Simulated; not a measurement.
# Tc of Pd-Rh-Rh-Pd stack of (111) layers from its phonons, part 2 of 2

Aim: the phonon-mediated transition temperature of Pd-Rh-Rh-Pd stack of (111) layers at ambient pressure, over a range of μ*. The cell shown first is a relaxed one, from steps not shown here.

DFT PBEsol, scalar-relativistic, plane waves, PAW; PAW set soft_1.

So far, log mean phonon energy ħω_log (meV): step 2 (electron–phonon run: q 3×3×1, k 9×9×1, scattering 18×18×1) 18.5.

## Step 3: Electron–phonon run: scattering mesh 24×24×1

The next rung changes the scattering mesh, which samples the Fermi surface.

Contents of input.yaml:

```yaml
crystal:
  lattice:
    - [2.6755803099, -2.8745e-06, 0.0]
    - [-1.3377876656, 2.3171219555, 0.0]
    - [0.0, 0.0, 36.9635839278]
  atoms:
    - { symbol: Pd, position: [0.0, 0.0, 0.148682437] }
    - { symbol: Rh, position: [0.3333333333, 0.6666666667, 0.2094571975] }
    - { symbol: Rh, position: [0.6666666667, 0.3333333333, 0.266194461] }
    - { symbol: Pd, position: [0.0, 0.0, 0.3269692215] }
  periodic: [true, true, false]
kpoints:
  mp_grid: { grid: [9, 9, 1] }
hamiltonian:
  xc: pbesol
  pseudopotentials: { kind: paw, paw: { folder: soft_1 }, xc_functional: pbe }
scf:
  occupations: { method: methfessel_paxton, width: 0.2 }
output:
  eigenvalues: true
phonons:
  method: dfpt
  qmesh: [3, 3, 1]
  temperatures: { t_max: 1000, t_step: 50 }
  qpath:
    path:
      - [0.0, 0.0, 0.0]
      - [0.5, 0.0, 0.0]
      - [0.33333333, 0.33333333, 0.0]
      - [0.0, 0.0, 0.0]
    npoints: 10
  electrical_resistivity:
    mesh: [24, 24, 1]
    temperatures: [20.0, 50.0, 77.0, 100.0, 150.0, 200.0, 300.0, 400.0, 600.0, 800.0]
  superconductivity: { mesh: [24, 24, 1] }
```

The run is started by

```
$ dft run input.yaml --threads 4 --pin off --max-ram 12288MiB --backend cpu --events-out ev --progress --plain --runs-dir out
```

Numbers of over 12 decimals in the logs are rounded to 6 here.

Output:

```text
[...]
Crystal: 4 atoms, lattice volume = 229.161 Å³
Basis set: ecut = 420 eV, 4569 PW (Γ), exchange–correlation on 36×36×500 points (8 copies of the dense FFT grid, shifted against one another)
Bands: 42, of which v1, the nominal top of the filled ones, is band 35 counted from 1 (34 counted from 0)
Symmetry: 12 space group operations
k-points: 12 of 81 (irreducible under 6 space group operations, time reversal used)
[...]
SCF iter   1: F=—  HF=-26498.517223 eV  |F-HF|=—  |Δ(HF+E_count)|=         —  Δρ=1.43e-1  dr2=1.96e2  ethr=3.10e-3  ⟨swp⟩=16.8  Hψ=4014  notcnv=0
[...]
SCF iter  17: F=-26489.592556 eV  HF=-26489.592556 eV  |F-HF|=4.37e-10  |Δ(HF+E_count)|=  1.06e-10  S|Δr|=    0.00e0  Δρ=3.26e-8  dr2=5.04e-12  ethr=1.00e-12  ⟨swp⟩=22.8  Hψ=4425  notcnv=0
SCF 1 converged in 17 iterations: F = -26489.592556 eV  dr2 = 5.04e-12
[...]
NSCF: frozen V_eff on 12 k-points
[...]
k-points: 12 of 81
SCF iter   1: F=—  HF=-26498.517223 eV  |F-HF|=—  |Δ(HF+E_count)|=         —  Δρ=1.43e-1  dr2=1.96e2  ethr=3.10e-3  ⟨swp⟩=16.8  Hψ=4014  notcnv=0
[...]
SCF iter  17: F=-26489.592556 eV  HF=-26489.592556 eV  |F-HF|=6.18e-11  |Δ(HF+E_count)|=  1.06e-10  S|Δr|=    0.00e0  Δρ=3.24e-8  dr2=5.03e-12  ethr=1.00e-12  ⟨swp⟩=3.8  Hψ=1355  notcnv=0
SCF 2 converged in 17 iterations: F = -26489.592556 eV  dr2 = 5.03e-12
[...]
SCF converged after 17 iterations
[...]
Free energy (F): -26489.592556 eV
[...]
Internal energy: -26489.570886 eV  (E = F + TS)
E sigma→0 (E₀):  -26489.587139 eV
Entropy (-TS):   -0.021671 eV (-5.418 meV/atom)
Fermi energy:    -5.243263 eV
[...]
--- Band table (eV; the first three rows and the last of 12) ---
  k-point 0: bands = [... 31 lower, -6.3536, -6.3536, -6.2825, -6.2825, -5.8898, -5.8898, -5.1623, -5.0039, ... 3 higher]
  k-point 1: bands = [... 31 lower, -6.7473, -6.6728, -6.6327, -6.3133, -6.2116, -5.8597, -5.2890, -4.9695, ... 3 higher]
  k-point 2: bands = [... 31 lower, -6.9919, -6.9575, -6.7237, -6.2570, -6.1660, -5.7903, -4.9083, -4.4971, ... 3 higher]
  k-point 11: bands = [... 31 lower, -6.5635, -6.0154, -5.5180, -5.0991, -5.0991, 1.5938, 1.7582, 1.7582, ... 3 higher]
[...]
ASR residual: 6.004e-5 → 0.000e0 eV/Å²; symmetrization residual: 1.088e-6 eV/Å²
[...]
ASR residual per site (eV/Å²): 1.29e-5 6.00e-5 6.00e-5 1.29e-5
[...]
--- Phonons (arbitrary-q DFPT): 3 irreducible q on the 3×3×1 mesh ---
[...]
interpolated dispersion: 31 rows × 12 modes
[...]
--- Electrical resistivity: potentials and phonons of a 3×3×1 supercell ---
[...]
at the Fermi level of each mesh (of a tensor half of its trace):
[...]
24×24×1                     2.4327              3.6517    0.2154    0.2781          18.277
        12×12×1                     2.5823              3.8625    0.2359    0.3262          18.547
          6×6×1                     2.3228              4.0771    0.2701    0.3869          19.708
  resistivity on the deck's mesh, µΩ·cm:
[...]
20.00     1.1158e-2              no     1.1158e-2     1.1158e-2      0.0000e0       2.7046e-2         1.5825e-2
     50.00     7.1135e-1              no     7.1135e-1     7.1135e-1      0.0000e0        1.0715e0         7.3760e-1
     77.00      2.6042e0             yes      2.6042e0      2.6042e0      0.0000e0        3.2775e0          2.5860e0
    100.00      4.6834e0              no      4.6834e0      4.6834e0      0.0000e0        5.4908e0          4.5938e0
    150.00      9.4051e0              no      9.4051e0      9.4051e0      0.0000e0        1.0472e1          9.1622e0
    200.00      1.4070e1              no      1.4070e1      1.4070e1      0.0000e0        1.5519e1          1.3691e1
    300.00      2.3581e1              no      2.3581e1      2.3581e1      0.0000e0        2.6115e1          2.2934e1
    400.00      3.3615e1              no      3.3615e1      3.3615e1      0.0000e0        3.7509e1          3.2672e1
    600.00      5.4914e1             yes      5.4914e1      5.4914e1      0.0000e0        6.1674e1          5.3251e1
    800.00      7.6526e1             yes      7.6526e1      7.6526e1      0.0000e0        8.5761e1          7.3970e1
  sheet resistance at 20 K: 0.03019 Ω
[...]
sheet resistance at 50 K: 1.924 Ω
[...]
sheet resistance at 77 K: 7.045 Ω
[...]
sheet resistance at 100 K: 12.67 Ω
[...]
sheet resistance at 150 K: 25.44 Ω
[...]
sheet resistance at 200 K: 38.06 Ω
[...]
sheet resistance at 300 K: 63.80 Ω
[...]
sheet resistance at 400 K: 90.94 Ω
[...]
sheet resistance at 600 K: 148.6 Ω
[...]
sheet resistance at 800 K: 207.0 Ω
[...]
vibrations of 9 cells: unjudged by the run; compare a larger repeat
[...]
--- Superconductivity: potentials and phonons of a 3×3×1 supercell ---
           mesh         λ    ħω_log (meV)  μ* declared at (meV)
        24×24×1    0.2154          18.277               20.333
        12×12×1    0.2359          18.547               20.425
          6×6×1    0.2701          19.708               21.432
  λ by the species' shares of the modes' patterns: Pd 0.1105, Rh 0.1049
[...]
0.08      0.007         0.007    none_found    none_found    none_found    none_found     none_found
      0.10      0.001         0.001    none_found    none_found    none_found    none_found     none_found
      0.12      0.000         0.000    none_found    none_found    none_found    none_found     none_found
      0.13      0.000         0.000    none_found    none_found    none_found    none_found     none_found
      0.14      0.000         0.000    none_found    none_found    none_found    none_found     none_found
      0.16      0.000         0.000    none_found    none_found    none_found    none_found     none_found
      0.20          -             -    none_found    none_found    none_found    none_found     none_found
  none_found: no transition down to 0.1 K
[...]
vibrations of 9 cells: unjudged by the run; compare a larger repeat
[...]
```

The job ended after 9.1 min (4 threads of Arm Neoverse V2, shared host; peak memory 2.8 GiB; 35 min of CPU time).

Numbers from this step:

| Property | Result |
| --- | --- |
| sheet resistance 300K | 63.8 Ω/square, mean in the plane |
| resistivity at 300 K | 23.58 μΩ cm, mean of the axes, of the whole cell with its vacuum |
| coupling constant λ | 0.2154 |
| density of states at the Fermi level | 2.433 states/eV a spin and cell |
| log mean phonon energy ħω_log | 18.28 meV |
| transport coupling constant λ_tr | 0.2781, 0.2781, 0 (xx, yy, zz) |
| Drude plasma energy | 3.652, 3.652, 0 eV (xx, yy, zz), of the whole cell with its vacuum |
| second-moment phonon energy ħω₂ | 20.33 meV |

An empty cell: under 1 mK by a formula, or no transition down to the floor of the Eliashberg search. Transition temperatures:

```tsv
μ*	McMillan Tc (K)	Allen–Dynes Tc (K)
0.08	0.00702	0.00707
0.1	-	-
0.12	-	-
0.13	-	-
0.14	-	-
0.16	-	-
0.2	-	-
```

Between step 2 and this run (scattering mesh 24×24×1) the value for the log mean phonon energy ħω_log moves from 18.5 meV to 18.3 meV.

## Step 4: Resistivity: q 3×3×1, k 12×12×1, scattering 24×24×1

The next rung changes the k mesh of the density and its response.

input.yaml: that of step 3 with these lines changed.

```diff
@@ -12,3 +12,3 @@
 kpoints:
-  mp_grid: { grid: [9, 9, 1] }
+  mp_grid: { grid: [12, 12, 1] }
 hamiltonian:
```

The mesh is denser.

Output:

```text
[...]
Crystal: 4 atoms, lattice volume = 229.161 Å³
Basis set: ecut = 420 eV, 4569 PW (Γ), exchange–correlation on 36×36×500 points (8 copies of the dense FFT grid, shifted against one another)
Bands: 42, of which v1, the nominal top of the filled ones, is band 35 counted from 1 (34 counted from 0)
Symmetry: 12 space group operations
k-points: 19 of 144 (irreducible under 6 space group operations, time reversal used)
[...]
SCF iter   1: F=—  HF=-26498.496174 eV  |F-HF|=—  |Δ(HF+E_count)|=         —  Δρ=1.42e-1  dr2=1.93e2  ethr=3.10e-3  ⟨swp⟩=17.0  Hψ=6288  notcnv=0
[...]
SCF iter  15: F=-26489.609088 eV  HF=-26489.609088 eV  |F-HF|=9.82e-11  |Δ(HF+E_count)|=  1.13e-10  S|Δr|=    0.00e0  Δρ=5.97e-8  dr2=6.14e-12  ethr=1.00e-12  ⟨swp⟩=24.3  Hψ=7437  notcnv=0
SCF 1 converged in 15 iterations: F = -26489.609088 eV  dr2 = 6.14e-12
[...]
k-points: 19 of 144
SCF iter   1: F=—  HF=-26498.496174 eV  |F-HF|=—  |Δ(HF+E_count)|=         —  Δρ=1.42e-1  dr2=1.93e2  ethr=3.10e-3  ⟨swp⟩=17.0  Hψ=6288  notcnv=0
[...]
SCF iter  15: F=-26489.609088 eV  HF=-26489.609088 eV  |F-HF|=8.73e-11  |Δ(HF+E_count)|=  1.16e-10  S|Δr|=    0.00e0  Δρ=5.95e-8  dr2=5.95e-12  ethr=1.00e-12  ⟨swp⟩=4.7  Hψ=2427  notcnv=0
SCF 2 converged in 15 iterations: F = -26489.609088 eV  dr2 = 5.95e-12
[...]
SCF converged after 15 iterations
[...]
Free energy (F): -26489.609088 eV
[...]
Internal energy: -26489.603933 eV  (E = F + TS)
E sigma→0 (E₀):  -26489.607799 eV
Entropy (-TS):   -0.005155 eV (-1.289 meV/atom)
Fermi energy:    -5.196601 eV
[...]
--- Band table (eV; the first three rows and the last of 19) ---
  k-point 0: bands = [... 31 lower, -6.3185, -6.3185, -6.2334, -6.2334, -5.8409, -5.8409, -5.1360, -4.9680, ... 3 higher]
  k-point 1: bands = [... 31 lower, -6.5303, -6.5111, -6.4503, -6.1783, -6.1679, -5.8237, -5.3481, -4.9475, ... 3 higher]
  k-point 2: bands = [... 31 lower, -7.1177, -6.9321, -6.7111, -6.3286, -6.1727, -5.7910, -4.9021, -4.9018, ... 3 higher]
  k-point 18: bands = [... 31 lower, -6.5347, -5.9700, -5.4746, -5.0640, -5.0640, 1.6247, 1.7918, 1.7918, ... 3 higher]
[...]
ASR residual: 1.018e-4 → 0.000e0 eV/Å²; symmetrization residual: 1.530e-6 eV/Å²
[...]
ASR residual per site (eV/Å²): 5.39e-5 1.02e-4 1.02e-4 5.36e-5
[...]
--- Phonons (arbitrary-q DFPT): 3 irreducible q on the 3×3×1 mesh ---
[...]
interpolated dispersion: 31 rows × 12 modes
[...]
--- Electrical resistivity: potentials and phonons of a 3×3×1 supercell ---
[...]
at the Fermi level of each mesh (of a tensor half of its trace):
[...]
24×24×1                     2.3748              3.6850    0.2178    0.2779          18.069
        12×12×1                     2.5466              3.8945    0.2400    0.3283          18.397
          6×6×1                     2.3557              4.0999    0.2753    0.3931          19.549
  resistivity on the deck's mesh, µΩ·cm:
[...]
20.00     1.1567e-2              no     1.1567e-2     1.1567e-2      0.0000e0       2.7650e-2         1.6121e-2
     50.00     7.2205e-1             yes     7.2205e-1     7.2205e-1      0.0000e0        1.0734e0         7.4703e-1
     77.00      2.6113e0              no      2.6113e0      2.6113e0      0.0000e0        3.2523e0          2.5914e0
    100.00      4.6751e0              no      4.6751e0      4.6751e0      0.0000e0        5.4386e0          4.5860e0
    150.00      9.3751e0              no      9.3751e0      9.3751e0      0.0000e0        1.0391e1          9.1400e0
    200.00      1.4056e1              no      1.4056e1      1.4056e1      0.0000e0        1.5451e1          1.3692e1
    300.00      2.3647e1              no      2.3647e1      2.3647e1      0.0000e0        2.6122e1          2.3029e1
    400.00      3.3761e1              no      3.3761e1      3.3761e1      0.0000e0        3.7588e1          3.2860e1
    600.00      5.5198e1              no      5.5198e1      5.5198e1      0.0000e0        6.1882e1          5.3596e1
    800.00      7.6933e1             yes      7.6933e1      7.6933e1      0.0000e0        8.6087e1          7.4451e1
  sheet resistance at 20 K: 0.03129 Ω
[...]
sheet resistance at 50 K: 1.953 Ω
[...]
sheet resistance at 77 K: 7.064 Ω
[...]
sheet resistance at 100 K: 12.65 Ω
[...]
sheet resistance at 150 K: 25.36 Ω
[...]
sheet resistance at 200 K: 38.03 Ω
[...]
sheet resistance at 300 K: 63.97 Ω
[...]
sheet resistance at 400 K: 91.34 Ω
[...]
sheet resistance at 600 K: 149.3 Ω
[...]
sheet resistance at 800 K: 208.1 Ω
[...]
vibrations of 9 cells: unjudged by the run; compare a larger repeat
[...]
--- Superconductivity: potentials and phonons of a 3×3×1 supercell ---
           mesh         λ    ħω_log (meV)  μ* declared at (meV)
        24×24×1    0.2178          18.069               20.143
        12×12×1    0.2400          18.397               20.280
          6×6×1    0.2753          19.549               21.326
  λ by the species' shares of the modes' patterns: Pd 0.1136, Rh 0.1042
[...]
0.08      0.008         0.008    none_found    none_found    none_found    none_found     none_found
      0.10      0.001         0.001    none_found    none_found    none_found    none_found     none_found
      0.12      0.000         0.000    none_found    none_found    none_found    none_found     none_found
      0.13      0.000         0.000    none_found    none_found    none_found    none_found     none_found
      0.14      0.000         0.000    none_found    none_found    none_found    none_found     none_found
      0.16      0.000         0.000    none_found    none_found    none_found    none_found     none_found
      0.20          -             -    none_found    none_found    none_found    none_found     none_found
  none_found: no transition down to 0.1 K
[...]
vibrations of 9 cells: unjudged by the run; compare a larger repeat
[...]
```

Wall time 14 min (4 threads); peak memory 3.1 GiB; 56 min of CPU time.

This step gave:

```
zero point energy                                 : 0.1198 eV/cell
highest frequency, solved or plainly interpolated : 250.1 cm⁻¹
sheet resistance 300K                             : 63.97 Ω/square, mean in the plane
resistivity at 300 K                              : 23.65 μΩ cm, mean of the axes, of the whole cell with its vacuum
coupling constant λ                               : 0.2178
density of states at the Fermi level              : 2.375 states/eV a spin and cell
log mean phonon energy ħω_log                     : 18.07 meV
transport coupling constant λ_tr                  : 0.2779, 0.2779, 0 (xx, yy, zz)
Drude plasma energy                               : 3.685, 3.685, 0 eV (xx, yy, zz), of the whole cell with its vacuum
second-moment phonon energy ħω₂                   : 20.14 meV
```

An empty cell: under 1 mK by a formula, or no transition down to the floor of the Eliashberg search. Transition temperatures:

```tsv
μ*	McMillan Tc (K)	Allen–Dynes Tc (K)
0.08	0.00814	0.00819
0.1	-	-
0.12	-	-
0.13	-	-
0.14	-	-
0.16	-	-
0.2	-	-
```

The Eliashberg function α²F has structure finer than the step of the table below, so its rows give means over 1 meV, whole bins alone (the curve runs from 0.122 to 31.2 meV). Peaks (meV: height): α²F 15.1: 0.175, 19.0: 0.26, 20.0: 0.182, 20.4: 0.247, 23.1: 0.154, 24.1: 0.183, 29.5: 0.189; α²F tr 14.6: 0.216, 19.2: 0.351, 20.0: 0.294, 20.4: 0.328, 21.2: 0.244, 24.6: 0.183, 29.5: 0.285.

The Eliashberg function α²F by phonon energy; means over each step:

```tsv
phonon energy (meV)	α²F	α²F tr
1	6.0e-5	1.5e-5
2	3.8e-4	2.2e-4
3	9.8e-4	4.4e-4
4	0.00157	8.1e-4
5	0.00211	0.00134
6	0.00467	0.00251
7	0.00784	0.00472
8	0.00986	0.00714
9	0.0129	0.0110
10	0.0190	0.0170
11	0.0258	0.0276
12	0.0363	0.0464
13	0.0598	0.0740
14	0.107	0.129
15	0.118	0.142
16	0.0421	0.0577
17	0.0706	0.0857
18	0.112	0.142
19	0.200	0.260
20	0.175	0.255
21	0.149	0.227
22	0.105	0.161
23	0.129	0.161
24	0.125	0.132
25	0.0754	0.109
26	0.0529	0.0874
27	0.0814	0.124
28	0.0830	0.105
29	0.0904	0.143
30	0.145	0.198
```

The Eliashberg function α²F has structure finer than the step of the table below, so its rows give means over 1 meV, whole bins alone (the curve runs from 0.122 to 31.2 meV). Peaks (meV: height): α²F 15.1: 0.175, 19.0: 0.26, 20.0: 0.182, 20.4: 0.247, 23.1: 0.154, 24.1: 0.183, 29.5: 0.189; Pd 13.6: 0.104, 15.1: 0.161, 19.0: 0.105, 20.4: 0.0661, 24.6: 0.05, 27.8: 0.0681; Rh 19.0: 0.155, 20.4: 0.181, 23.1: 0.121, 24.1: 0.150, 29.5: 0.174.

Table of Eliashberg function α²F by phonon energy; means over each step:

```tsv
phonon energy (meV)	α²F	Pd	Rh
1	6.0e-5	2.8e-5	2.8e-5
2	3.8e-4	2.2e-4	2.2e-4
3	9.8e-4	5.2e-4	4.8e-4
4	0.00157	8.0e-4	7.5e-4
5	0.00211	0.00113	9.7e-4
6	0.00467	0.00341	0.00128
7	0.00784	0.00588	0.00195
8	0.00986	0.00745	0.00242
9	0.0129	0.00970	0.00319
10	0.0190	0.0133	0.00567
11	0.0258	0.0179	0.00786
12	0.0363	0.0262	0.0101
13	0.0598	0.0456	0.0142
14	0.107	0.0872	0.0199
15	0.118	0.105	0.0130
16	0.0421	0.0311	0.0111
17	0.0706	0.0473	0.0234
18	0.112	0.0726	0.0398
19	0.200	0.0888	0.111
20	0.175	0.0633	0.111
21	0.149	0.0518	0.0968
22	0.105	0.0382	0.0669
23	0.129	0.0341	0.0947
24	0.125	0.0290	0.0964
25	0.0754	0.0331	0.0424
26	0.0529	0.0327	0.0203
27	0.0814	0.0462	0.0352
28	0.0830	0.0492	0.0339
29	0.0904	0.0199	0.0705
30	0.145	0.0109	0.134
```

Against step 3 (now k-mesh 12×12×1), the log mean phonon energy ħω_log goes from 18.3 to 18.1 meV, the free energy moves by -4.1 meV an atom and the mean frequency goes from 159 cm⁻¹ to 161 cm⁻¹.

## Step 5: Results

* meshes: q 3×3×1, k 12×12×1, scattering 24×24×1
* coupling constant λ: 0.218
* log mean phonon energy ħω_log: 18.1 meV

**Reading.** In the last run (PBEsol, q 3×3×1, k 12×12×1, scattering 24×24×1), with λ = 0.22 and ħω_log = 18.1 meV, Tc at μ* = 0.13 is under 1 mK by the formulas. In that run Allen and Dynes's formula gives no transition above 0.05 K at μ* = 0.10 or more. By the run's own test λ is not converged in the fine mesh: it moves by 10 % between the two finest, and by up to 14 % in the other runs. The run's transport test calls it not converged in the mesh; ρ(300 K) moves by 4 % in the component that moves most. Over the runs, λ takes the values 0.242, 0.215 and 0.218, in the order shown. The structure is a hand-built model. μ* is a typed number, phonons are harmonic, and spin fluctuations are left out; with λ this near or under μ*(1 + 0.62 λ), the formulas give Tc only to its order of magnitude, or none.

[Logs are printed without paths, hosts, clocks, repeated set-up lines and the standing remarks that a program may print on its own settings, such as how far it seeks lower states.]

[Hosts, paths, dates, database ids (printed as entryN), source tags and the programs' standing remarks are cut or masked in the printed files.]
